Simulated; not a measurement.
**I(V) of Pt(111) / 4.0 Å vacuum / Zn(0001)**

How does Pt(111) / 4.0 Å vacuum / Zn(0001) conduct as the bias rises, and where does the voltage fall?

Program: an electronic-structure code. Level of theory: plane-wave DFT, LDA, PAW files; density and current solved under bias between two reservoirs (Landauer), atoms on ideal sites; PAW set soft_1. Results are calculated unless marked as measured.

### 1. Set-up

The cell holds 22 atoms: 11 Pt and 11 Zn. Its edges and angles: a = 2.773 Å, b = 2.773 Å, c = 63.481 Å, α = 90.0°, β = 90.0°, γ = 120.0°. It derives from Pt and Zn. Regions: left lead, 11 atoms (11 Pt); right lead, 11 atoms (11 Zn). Vacuum lies along c.

### 2. Current against voltage

The density is solved on a 8×8 mesh with one point along the slab's normal, since vacuum closes the cell; the transmission takes a finer 18×18 mesh, because tunnelling weighs small parts of the zone. The current is taken at 300 K, and the energy step of 0.036 eV resolves that Fermi function; the density is filled with the wider smearing of 0.1 eV, which the coarser mesh needs. The outer part of each lead acts as a reservoir. Both signs of the bias are run because the two electrodes differ.

input.yaml reads:

```yaml
crystal:
  lattice:
    - [2.7731313745, 0.0, 0.0]
    - [-1.3865656872, 2.4016022183, 0.0]
    - [0.0, 0.0, 63.4813568461]
  atoms:
    - { symbol: Pt, position: [0.0, 0.0, 0.1102685946] }
    - { symbol: Pt, position: [0.3333333333, 0.6666666667, 0.1459365827] }
    - { symbol: Pt, position: [0.6666666667, 0.3333333333, 0.1816045709] }
    - { symbol: Pt, position: [0.0, 0.0, 0.2172725591] }
    - { symbol: Pt, position: [0.3333333333, 0.6666666667, 0.2529405473] }
    - { symbol: Pt, position: [0.6666666667, 0.3333333333, 0.2886085355] }
    - { symbol: Pt, position: [0.0, 0.0, 0.3242765236] }
    - { symbol: Pt, position: [0.3333333333, 0.6666666667, 0.3599445118] }
    - { symbol: Pt, position: [0.6666666667, 0.3333333333, 0.3956125] }
    - { symbol: Pt, position: [0.0, 0.0, 0.4312804882] }
    - { symbol: Pt, position: [0.3333333333, 0.6666666667, 0.4669484764] }
    - { symbol: Zn, position: [0.3333333333, 0.6666666667, 0.5299591018] }
    - { symbol: Zn, position: [0.6666666667, 0.3333333333, 0.5659363322] }
    - { symbol: Zn, position: [0.3333333333, 0.6666666667, 0.6019135626] }
    - { symbol: Zn, position: [0.6666666667, 0.3333333333, 0.6378907929] }
    - { symbol: Zn, position: [0.3333333333, 0.6666666667, 0.6738680233] }
    - { symbol: Zn, position: [0.6666666667, 0.3333333333, 0.7098452536] }
    - { symbol: Zn, position: [0.3333333333, 0.6666666667, 0.745822484] }
    - { symbol: Zn, position: [0.6666666667, 0.3333333333, 0.7817997144] }
    - { symbol: Zn, position: [0.3333333333, 0.6666666667, 0.8177769447] }
    - { symbol: Zn, position: [0.6666666667, 0.3333333333, 0.8537541751] }
    - { symbol: Zn, position: [0.3333333333, 0.6666666667, 0.8897314054] }
kpoints:
  mp_grid: { grid: [8, 8, 1] }
hamiltonian:
  xc: lda
  pseudopotentials: { kind: paw, paw: { folder: soft_1 }, xc_functional: pbe }
scf:
  occupations: { method: fermi_dirac, width: 0.1 }
  max_iter: 80
output:
  current_voltage:
    leads: [[4, 5], [15, 17]]
    bias: [0.8, -0.8, 1.6, -1.6]
    kmesh: [18, 18]
    de: 0.036
    electrode_ends: [10, 11]
  write_potential: true
  write_density: true
  volumetric_format: npy
  elf: true
```

Command:

```
dft run input.yaml --threads 4 --pin off --max-ram 15360MiB --backend cpu --events-out ev --progress --plain --runs-dir out
```

Numbers of over 12 decimals in the logs are rounded to 6 here.

The log of the run:

```text
Engine: dft, aarch64-unknown-linux-gnu
Pseudopotentials: kind: paw
Pseudopotential: Pt, paw, valence charge 18, recommended cutoff 420 eV (normal), soft_1/Pt.paw
Pseudopotential: Zn, paw, valence charge 12, recommended cutoff 420 eV (normal), soft_1/Zn.paw
Functional definition: SPW92
  exchange = slater_x
  correlation = pw_c
Crystal: 22 atoms, lattice volume = 422.783 Å³
Basis set: ecut = 420 eV, 8301 PW (Γ)
Bands: 198, of which v1, the nominal top of the filled ones, is band 165 counted from 1 (164 counted from 0)
Symmetry: 6 space group operations
Space group: P3m1 (ITA 156), of the structure as read, at distance tolerance 7.5e-5 Å
k-points: 10 of 64 (time reversal used)
Non-local potential: Pt, projectors of the file, l = 0: 3, l = 1: 2, l = 2: 2, l = 3: 1
Non-local potential: Zn, projectors of the file, l = 0: 2, l = 1: 2, l = 2: 3, l = 3: 1
PAW form: soft (Blöchl's): semilocal exchange-correlation on the pseudo side does not see the compensation charge
PAW frozen core: Pt, regenerated for the run's functional, and the local potential with it (the file was generated under x = pbe(κ = 0.804, μ = 0.219515), c = pbe(β = 0.066725))
PAW frozen core: Zn, regenerated for the run's functional, and the local potential with it (the file was generated under x = pbe(κ = 0.804, μ = 0.219515), c = pbe(β = 0.066725))
PAW one-centre angular grid: Pt, 590 points (default); XC on 64 Gauss nodes
PAW one-centre angular grid: Zn, 590 points (default); XC on 64 Gauss nodes
Initial wavefunctions: pseudopotential atomic-orbital guess
Functional: x = slater, c = lda
SCF iter   1: F=—  HF=-170421.514611 eV  |F-HF|=—  |Δ(HF+E_count)|=         —  Δρ=6.87e-2  dr2=3.96e1  ethr=3.10e-3  ⟨swp⟩=7.5  Hψ=9043  notcnv=0  defer=85
preconditioner: auto → LDOS  [metal: Δε(μ)=0.011 eV  Ē_g=9.042 eV  σ=0.100 eV  W_gap=0.03  n_scr=58 (ndim 8)  ℏωp=28.1 eV  f_vac=0.190  D(μ)=21.09/eV (n_scr^D=234)  β→1.0]
SCF iter   2: F=—  HF=-170424.120882 eV  |F-HF|=—  |Δ(HF+E_count)|=    2.61e0  Δρ=8.77e-2  dr2=5.32e1  ethr=3.10e-3  ⟨swp⟩=3.0  Hψ=4637  notcnv=0  defer=133
SCF iter   3: F=—  HF=-170415.389057 eV  |F-HF|=—  |Δ(HF+E_count)|=    8.73e0  Δρ=1.02e-2  dr2=4.32e0  ethr=3.10e-3  ⟨swp⟩=2.3  Hψ=3788  notcnv=0  defer=136
SCF iter   4: F=—  HF=-170415.317946 eV  |F-HF|=—  |Δ(HF+E_count)|=   7.11e-2  Δρ=1.06e-2  dr2=2.75e0  ethr=1.31e-3  ⟨swp⟩=2.0  Hψ=2466  notcnv=0  defer=130
SCF iter   5: F=—  HF=-170415.234882 eV  |F-HF|=—  |Δ(HF+E_count)|=   8.31e-2  Δρ=1.41e-3  dr2=3.83e-1  ethr=8.33e-4  ⟨swp⟩=2.0  Hψ=2372  notcnv=0  defer=130
SCF iter   6: F=—  HF=-170415.229305 eV  |F-HF|=—  |Δ(HF+E_count)|=   5.58e-3  Δρ=6.14e-4  dr2=6.54e-3  ethr=1.16e-4  ⟨swp⟩=1.9  Hψ=2626  notcnv=0  defer=130
SCF iter   7: F=—  HF=-170415.228480 eV  |F-HF|=—  |Δ(HF+E_count)|=   8.25e-4  Δρ=3.10e-4  dr2=2.42e-3  ethr=1.98e-6  ⟨swp⟩=2.0  Hψ=2964  notcnv=0  defer=130
SCF iter   8: F=—  HF=-170415.228474 eV  |F-HF|=—  |Δ(HF+E_count)|=   5.72e-6  Δρ=1.94e-4  dr2=8.72e-4  ethr=7.33e-7  ⟨swp⟩=1.9  Hψ=1965  notcnv=0  defer=130
SCF iter   9: F=—  HF=-170415.228454 eV  |F-HF|=—  |Δ(HF+E_count)|=   2.00e-5  Δρ=8.58e-5  dr2=1.45e-4  ethr=2.64e-7  ⟨swp⟩=1.1  Hψ=1977  notcnv=0  defer=130
SCF iter  10: F=—  HF=-170415.228466 eV  |F-HF|=—  |Δ(HF+E_count)|=   1.20e-5  Δρ=3.06e-5  dr2=2.20e-5  ethr=4.39e-8  ⟨swp⟩=1.9  Hψ=2183  notcnv=0  defer=130
SCF iter  11: F=—  HF=-170415.229137 eV  |F-HF|=—  |Δ(HF+E_count)|=   6.70e-4  Δρ=1.14e-5  dr2=2.96e-6  ethr=6.67e-9  ⟨swp⟩=1.8  Hψ=2008  notcnv=0  defer=130
SCF iter  12: F=—  HF=-170415.229137 eV  |F-HF|=—  |Δ(HF+E_count)|=   4.39e-9  Δρ=4.07e-6  dr2=3.00e-7  ethr=8.98e-10  ⟨swp⟩=2.1  Hψ=2777  notcnv=0  defer=130
SCF iter  13: F=-170415.229137 eV  HF=-170415.229137 eV  |F-HF|=6.14e-8  |Δ(HF+E_count)|=   1.06e-8  Δρ=2.17e-6  dr2=6.11e-8  ethr=3.03e-11  ⟨swp⟩=15.2  Hψ=8810  notcnv=0
SCF 1 converged in 13 iterations: F = -170415.229137 eV  dr2 = 6.11e-8
  greatest PAW one-centre occupation: 1.000 electrons in one spin orbital (limit 2), on the Pt atom at site 8 (counted from 0), in its partial waves of l = 0
bias +0 V, iteration  1: dr2 1.40e-1 eV, mean Fermi level 12.0385 eV
bias +0 V, iteration  2: dr2 1.49e-2 eV, mean Fermi level 12.0382 eV
bias +0 V, iteration  3: dr2 1.41e-3 eV, mean Fermi level 12.0416 eV
bias +0 V, iteration  4: dr2 2.69e-4 eV, mean Fermi level 12.0403 eV
bias +0 V, iteration  5: dr2 1.28e-4 eV, mean Fermi level 12.0407 eV
bias +0 V, iteration  6: dr2 3.45e-5 eV, mean Fermi level 12.0404 eV
bias +0 V, iteration  7: dr2 2.85e-6 eV, mean Fermi level 12.0404 eV
bias +0 V, iteration  8: dr2 1.42e-6 eV, mean Fermi level 12.0404 eV
bias +0 V, iteration  9: dr2 1.58e-7 eV, mean Fermi level 12.0404 eV
bias +0 V, iteration 10: dr2 2.51e-8 eV, mean Fermi level 12.0404 eV
bias +0.8 V, iteration  1: dr2 3.82e2 eV, mean Fermi level 11.7616 eV
bias +0.8 V, iteration  2: dr2 5.17e1 eV, mean Fermi level 11.9116 eV
bias +0.8 V, iteration  3: dr2 4.13e0 eV, mean Fermi level 12.0086 eV
bias +0.8 V, iteration  4: dr2 3.49e-1 eV, mean Fermi level 12.0267 eV
bias +0.8 V, iteration  5: dr2 1.12e-2 eV, mean Fermi level 12.0310 eV
bias +0.8 V, iteration  6: dr2 4.30e-4 eV, mean Fermi level 12.0309 eV
bias +0.8 V, iteration  7: dr2 1.28e-4 eV, mean Fermi level 12.0291 eV
bias +0.8 V, iteration  8: dr2 1.28e-5 eV, mean Fermi level 12.0297 eV
bias +0.8 V, iteration  9: dr2 2.60e-6 eV, mean Fermi level 12.0298 eV
bias +0.8 V, iteration 10: dr2 3.58e-7 eV, mean Fermi level 12.0297 eV
bias +0.8 V, iteration 11: dr2 4.39e-8 eV, mean Fermi level 12.0297 eV
bias -0.8 V, iteration  1: dr2 1.83e-1 eV, mean Fermi level 12.0515 eV
bias -0.8 V, iteration  2: dr2 8.37e-2 eV, mean Fermi level 12.0585 eV
bias -0.8 V, iteration  3: dr2 3.11e-3 eV, mean Fermi level 12.0541 eV
bias -0.8 V, iteration  4: dr2 3.65e-3 eV, mean Fermi level 12.0556 eV
bias -0.8 V, iteration  5: dr2 3.33e-4 eV, mean Fermi level 12.0544 eV
bias -0.8 V, iteration  6: dr2 3.38e-4 eV, mean Fermi level 12.0547 eV
bias -0.8 V, iteration  7: dr2 1.21e-4 eV, mean Fermi level 12.0546 eV
bias -0.8 V, iteration  8: dr2 2.81e-5 eV, mean Fermi level 12.0546 eV
bias -0.8 V, iteration  9: dr2 1.70e-5 eV, mean Fermi level 12.0545 eV
bias -0.8 V, iteration 10: dr2 7.22e-6 eV, mean Fermi level 12.0544 eV
bias -0.8 V, iteration 11: dr2 1.75e-6 eV, mean Fermi level 12.0544 eV
bias -0.8 V, iteration 12: dr2 3.07e-8 eV, mean Fermi level 12.0544 eV
bias +1.6 V, iteration  1: dr2 3.52e0 eV, mean Fermi level 12.0286 eV
bias +1.6 V, iteration  2: dr2 4.18e-1 eV, mean Fermi level 12.0273 eV
bias +1.6 V, iteration  3: dr2 6.53e-2 eV, mean Fermi level 12.0210 eV
bias +1.6 V, iteration  4: dr2 1.43e-2 eV, mean Fermi level 12.0209 eV
bias +1.6 V, iteration  5: dr2 1.73e-3 eV, mean Fermi level 12.0186 eV
bias +1.6 V, iteration  6: dr2 3.90e-4 eV, mean Fermi level 12.0188 eV
bias +1.6 V, iteration  7: dr2 9.01e-5 eV, mean Fermi level 12.0190 eV
[...]
bias +1.6 V, iteration 11: dr2 2.55e-7 eV, mean Fermi level 12.0191 eV
bias +1.6 V, iteration 12: dr2 7.11e-9 eV, mean Fermi level 12.0191 eV
bias -1.6 V, iteration  1: dr2 4.99e0 eV, mean Fermi level 12.0813 eV
bias -1.6 V, iteration  2: dr2 3.33e-1 eV, mean Fermi level 12.0720 eV
bias -1.6 V, iteration  3: dr2 8.14e-2 eV, mean Fermi level 12.0691 eV
bias -1.6 V, iteration  4: dr2 2.55e-3 eV, mean Fermi level 12.0657 eV
bias -1.6 V, iteration  5: dr2 1.50e-4 eV, mean Fermi level 12.0650 eV
bias -1.6 V, iteration  6: dr2 1.11e-3 eV, mean Fermi level 12.0639 eV
bias -1.6 V, iteration  7: dr2 1.23e-5 eV, mean Fermi level 12.0645 eV
bias -1.6 V, iteration  8: dr2 3.31e-6 eV, mean Fermi level 12.0645 eV
bias -1.6 V, iteration  9: dr2 4.93e-7 eV, mean Fermi level 12.0645 eV
bias -1.6 V, iteration 10: dr2 9.94e-8 eV, mean Fermi level 12.0645 eV
transmission: 141 of 1406 steps passed
transmission: 282 of 1406 steps passed
[...]
transmission: 1443 of 1443 steps passed
WARN: The output density's exchange-correlation potential varies sharply where the density is thin. Do not read a vacuum level from v_tot or v_xc, or from such a field of the output density. On a cell that repeats whose density bears no net charge and no dipole along the vacuum's axis use v_es (v_loc + v_h of the components); under efield.dipole_correction with no amplitude use v_es + v_field, which holds any externa [...]
SCF converged after 13 iterations
Free energy (F): -170415.229137 eV
Harris-Foulkes:  -170415.229137 eV  (|F-HF|=6.14e-8)
Internal energy: -170414.480920 eV  (E = F + TS)
E sigma→0 (E₀):  -170414.855029 eV
Entropy (-TS):   -0.748216 eV (-34.010 meV/atom)
Fermi energy:    12.032724 eV
--- Per-component energies (eV) ---
  E_band       = -2960.408791
  E_kinetic    = 8185.802533
  E_local      = -724289.328045  (includes V_loc(G=0)·N_el)
  E_nonlocal   = 11333.306116
  E_hartree    = 356765.020500
  E_xc         = -3395.063605
  E_vxc        = -3548.173459  (∫ρ·V_xc dr)
  E_paw        = -121330.372429  (= ΣΔE_a)
  E_vpaw       = -8172.089415  (= ΣTr[D̂ρ^β])
  E_aug_tail   = 0.009310  (compensation charges beyond the density's cutoff)
  E_ewald      = 302293.913132
  E_core_change = 22.231568  (= ΣΔE_core)
  E_smearing   = -0.748216  (= −TS)
  E_closure    = -0.000000  (closes the sum)
  Σ components = -170415.229137   (vs F -170415.229137, Δ=0.00e0)
--- Band table (eV; the first three rows and the last of 10) ---
  k-point 0: bands = [... 161 lower, 10.5829, 10.5829, 10.8153, 10.8153, 10.9101, 11.1252, 11.1252, 11.4647, ... 29 higher]
  k-point 1: bands = [... 161 lower, 10.5395, 10.5811, 10.6970, 10.7593, 10.8817, 11.0409, 11.1625, 11.4701, ... 29 higher]
  k-point 2: bands = [... 161 lower, 10.7933, 10.9524, 11.0744, 11.0904, 11.2530, 11.5334, 11.6492, 11.8439, ... 29 higher]
  k-point 9: bands = [... 161 lower, 11.9648, 12.0473, 12.0645, 12.0814, 12.8883, 13.1094, 13.4150, 13.7734, ... 29 higher]
--- Current–voltage curve ---
  leads      : [4, 5] from 7.00 to 29.64 and [15, 17] from 33.64 to 56.48 Å, reservoirs outside 21.41 and 41.95
  electrodes : end at 29.64 and 33.64 Å
  density    : 224 bands, filled at a thermal energy of 1.000e-1 eV; current at 300 K
  bias (V)   current (A)   every other point   every other energy   edges, levels   drop (V)   electrons moved   misfit (meV)   iterations
        +0      0.0000e0            0.0000e0             0.0000e0        0.0000e0     +0.000            0.00e0          130.4   10
      +0.8     1.5043e-5           1.4612e-5            1.5037e-5       1.0121e-8     +0.688           1.26e-2          137.7   11
      -0.8    -9.6181e-6          -9.2417e-6           -9.6211e-6      9.8577e-10     -0.719          -1.28e-2          107.5   12
      +1.6     3.1729e-5           3.1484e-5            3.1721e-5       7.9889e-8     +1.332           2.37e-2          120.5   12
      -1.6    -1.7713e-5          -1.7047e-5           -1.7715e-5      7.3755e-10     -1.460          -2.69e-2          115.0   10
  At 0 V the conductance is 1.5074e-5 S, 2.2634e14 S/m².
```

It took 16 min on 4 threads of Arm Neoverse V1, shared host; peak memory 2.7 GiB; 53 min of CPU time.

Numbers from this step:

```yaml
free_energy: -170415.2291 eV
energy_at_zero_smearing: -170414.8550 eV
fermi_energy: 12.03 eV
conductance_at_0_v: 2.26e14 S/m²
conductance_at_0_v_per_cell: 0.1946 G₀
current_at_0p8_v: 1.50e-5 A
voltage_drop_at_0p8_v: 0.6876 V
current_at_minus_0p8_v: -9.62e-6 A
voltage_drop_at_minus_0p8_v: -0.7185 V
current_at_1p6_v: 3.17e-5 A
voltage_drop_at_1p6_v: 1.332 V
current_at_minus_1p6_v: -1.77e-5 A
voltage_drop_at_minus_1p6_v: -1.460 V
cell_area: 6.660 Å²
i_v_at_the_lowest_positive_bias_per_cell: 0.2427 G₀
```

Cell area 6.660 Å². The current through one cell, I by bias:

| bias (V) | current through one cell, I (μA) |
| --- | --- |
| -1.60 | -17.7 |
| -0.80 | -9.62 |
| 0.00 | 0 |
| 0.80 | 15.0 |
| 1.60 | 31.7 |

Curves for up to five of the biases; the window between the two Fermi levels is ±V/2. Table of transmission per spin, zone mean by energy, zero at the mean Fermi level; read off at these points:

| energy (eV) | 0 V | 0.8 V | -0.8 V | 1.6 V | -1.6 V |
| --- | --- | --- | --- | --- | --- |
| -1.080 | - | - | - | 0.163 | 0.168 |
| -0.972 | - | - | - | 0.171 | 0.163 |
| -0.864 | - | - | - | 0.193 | 0.143 |
| -0.756 | - | - | - | 0.219 | 0.139 |
| -0.648 | - | 0.241 | 0.179 | 0.226 | 0.127 |
| -0.540 | - | 0.244 | 0.193 | 0.209 | 0.114 |
| -0.432 | - | 0.263 | 0.172 | 0.236 | 0.117 |
| -0.324 | - | 0.225 | 0.168 | 0.247 | 0.118 |
| -0.216 | 0.214 | 0.237 | 0.141 | 0.267 | 0.125 |
| -0.108 | 0.208 | 0.266 | 0.136 | 0.291 | 0.131 |
| 0.000 | 0.196 | 0.244 | 0.152 | 0.212 | 0.139 |
| 0.108 | 0.201 | 0.254 | 0.157 | 0.263 | 0.134 |
| 0.216 | 0.173 | 0.283 | 0.161 | 0.299 | 0.139 |
| 0.324 | - | 0.219 | 0.168 | 0.300 | 0.149 |
| 0.432 | - | 0.217 | 0.176 | 0.289 | 0.163 |
| 0.540 | - | 0.189 | 0.167 | 0.294 | 0.175 |
| 0.648 | - | 0.192 | 0.163 | 0.274 | 0.186 |
| 0.756 | - | - | - | 0.242 | 0.184 |
| 0.864 | - | - | - | 0.226 | 0.204 |
| 0.972 | - | - | - | 0.231 | 0.194 |
| 1.080 | - | - | - | 0.215 | 0.210 |

Open channels of the leads at 0 V, zone mean against energy, zero at the Fermi level:

| energy (eV) | channels left | channels right |
| --- | --- | --- |
| -0.288 | 1.90 | 0.892 |
| -0.252 | 1.97 | 0.892 |
| -0.216 | 2.06 | 0.892 |
| -0.180 | 2.06 | 0.948 |
| -0.144 | 2.08 | 0.966 |
| -0.108 | 1.93 | 0.929 |
| -0.072 | 1.93 | 0.929 |
| -0.036 | 1.91 | 0.966 |
| 0.000 | 1.91 | 0.966 |
| 0.036 | 1.80 | 0.892 |
| 0.072 | 1.76 | 0.855 |
| 0.108 | 1.68 | 0.855 |
| 0.144 | 1.44 | 0.929 |
| 0.180 | 1.29 | 1.00 |
| 0.216 | 1.23 | 1.00 |
| 0.252 | 1.21 | 0.966 |
| 0.288 | 1.05 | 0.948 |

Hartree potential energy less that at 0 V, planar mean against z:

| z (Å) | 0.8 V (eV) | -0.8 V (eV) | 1.6 V (eV) | -1.6 V (eV) |
| --- | --- | --- | --- | --- |
| 0.0 | -0.0264 | 0.0106 | -0.0528 | 0.0196 |
| 2.5 | 0.163 | -0.175 | 0.327 | -0.348 |
| 5.0 | 0.345 | -0.350 | 0.692 | -0.698 |
| 7.5 | 0.389 | -0.385 | 0.777 | -0.774 |
| 10.0 | 0.387 | -0.384 | 0.774 | -0.772 |
| 12.5 | 0.382 | -0.380 | 0.763 | -0.763 |
| 15.0 | 0.371 | -0.372 | 0.739 | -0.748 |
| 17.5 | 0.365 | -0.368 | 0.718 | -0.741 |
| 20.0 | 0.359 | -0.368 | 0.701 | -0.743 |
| 22.5 | 0.365 | -0.374 | 0.719 | -0.754 |
| 25.0 | 0.375 | -0.378 | 0.743 | -0.766 |
| 27.5 | 0.369 | -0.378 | 0.726 | -0.767 |
| 30.0 | 0.357 | -0.358 | 0.664 | -0.734 |
| 32.5 | -0.221 | 0.237 | -0.437 | 0.493 |
| 35.0 | -0.338 | 0.338 | -0.675 | 0.708 |
| 37.5 | -0.330 | 0.320 | -0.633 | 0.695 |
| 40.0 | -0.331 | 0.337 | -0.632 | 0.702 |
| 42.5 | -0.328 | 0.359 | -0.629 | 0.724 |
| 45.0 | -0.352 | 0.374 | -0.684 | 0.741 |
| 47.5 | -0.369 | 0.383 | -0.720 | 0.753 |
| 50.0 | -0.391 | 0.395 | -0.770 | 0.775 |
| 52.5 | -0.403 | 0.403 | -0.801 | 0.794 |
| 55.0 | -0.411 | 0.412 | -0.818 | 0.813 |
| 57.5 | -0.415 | 0.413 | -0.835 | 0.813 |
| 60.0 | -0.287 | 0.270 | -0.579 | 0.531 |
| 62.5 | -0.101 | 0.0836 | -0.202 | 0.164 |

Electrostatic potential energy in the ca plane at fractional y = 0.667, with atoms of Pt and Zn within 0.2 Å of it. With pseudopotentials it is smooth inside the atoms' cores, unlike the true potential.

Ten even steps from '0' (-56 eV) to '9' (17 eV), each cell a mean:
```
99865689865579998899999999999999876799999999
99864689875579998899999999999999876799999999
89876789987789976679999999877899987899987789
79998899998899841147999998633589999999742369
48999999999999610016999997300279999999610048
48999999999999610016999997300279999999610048
69998999998899841137999998522589999999742369
89987799987789975579999999876899988899976789
```
Columns run along c (16.0 Å, from fractional 0.37 to 0.62 of the cell; values clipped at the 3rd and 97th percentile), rows up along a (2.8 Å). Atoms in or near the plane, at fractional coordinates: Pt at (0.47, 0.33), Zn at (0.53, 0.33), Zn at (0.60, 0.33).

Valence density in the ca plane at fractional y = 0.667, with atoms of Pt and Zn within 0.2 Å of it. It is the smooth field of the valence electrons, not physical close to the nuclei.

Ten steps, logarithmic in the rise over the least value, from '0' (0 e/Å³) to '9' (25 e/Å³), each cell a mean:
```
11234321234431112211000000011100122210011100
11234421234421112211000000011100122210011100
21233321123321124431000000122110112110112211
31122211112211256652100001255311111111245421
42111110011111367864100001599521011101279841
42111110011111367864100001599621011001279841
32112111112211356653100001366311111111246521
21223221123321234431000000122110111111122211
```
Columns run along c (16.0 Å, from fractional 0.37 to 0.62 of the cell), rows up along a (2.8 Å). Atoms in or near the plane, at fractional coordinates: Pt at (0.47, 0.33), Zn at (0.53, 0.33), Zn at (0.60, 0.33).

ELF in the ca plane at fractional y = 0.667, with atoms of Pt and Zn within 0.2 Å of it. It is the smooth field of the valence electrons, not physical close to the nuclei.

Ten even steps from '0' (0.00) to '9' (0.58), each cell a mean:
```
33467644457754344444310134544444332334444444
33577644457754344544310134544444332334444444
44456544456544456654320133333334333344333334
64444433344434589986421133211234444454310123
74444322234434699997431122100123566654200013
74444322234434699997431122100123566654200013
64444433344434589986421133200234544454310123
44455544455544456764320133322334433344332334
```
Columns run along c (16.0 Å, from fractional 0.37 to 0.62 of the cell), rows up along a (2.8 Å). Atoms in or near the plane, at fractional coordinates: Pt at (0.47, 0.33), Zn at (0.53, 0.33), Zn at (0.60, 0.33).

The biased cycles converged, and the potential of a lead differs from one period to the next by at most 138 meV, more than the few hundredths of an eV wanted.

By hand: at 1.6 V the transmission averages 0.256 per spin between −V/2 and V/2, so I ≈ G0 T V = 7.748×10⁻⁵ S × 0.256 × 1.6 V = 3.2e-5 A, against 3.2e-5 A from the program's sum.

### 3. Differences of the sweep

This step: plane-wave DFT, LDA, PAW files; density and current solved under bias between two reservoirs (Landauer), differences of the sweep; PAW set soft_1.

dI/dV by differences against bias:

| bias (V) | dI/dV by differences (G0 a cell) |
| --- | --- |
| -1.200 | 0.131 |
| -0.400 | 0.155 |
| 0.400 | 0.243 |
| 1.200 | 0.269 |

Rectification, by row:

| \|V\| (V) | I(+V) / \|I(-V)\| |
| --- | --- |
| 0.8 | 1.564 |
| 1.6 | 1.791 |

[end of part 1 of 2]

[Logs are printed without paths, hosts, clocks, repeated set-up lines and the standing remarks that a program may print on its own settings, such as how far it seeks lower states.]

[Hosts, paths, dates, database ids (printed as entryN), source tags and the programs' standing remarks are cut or masked in the printed files.]
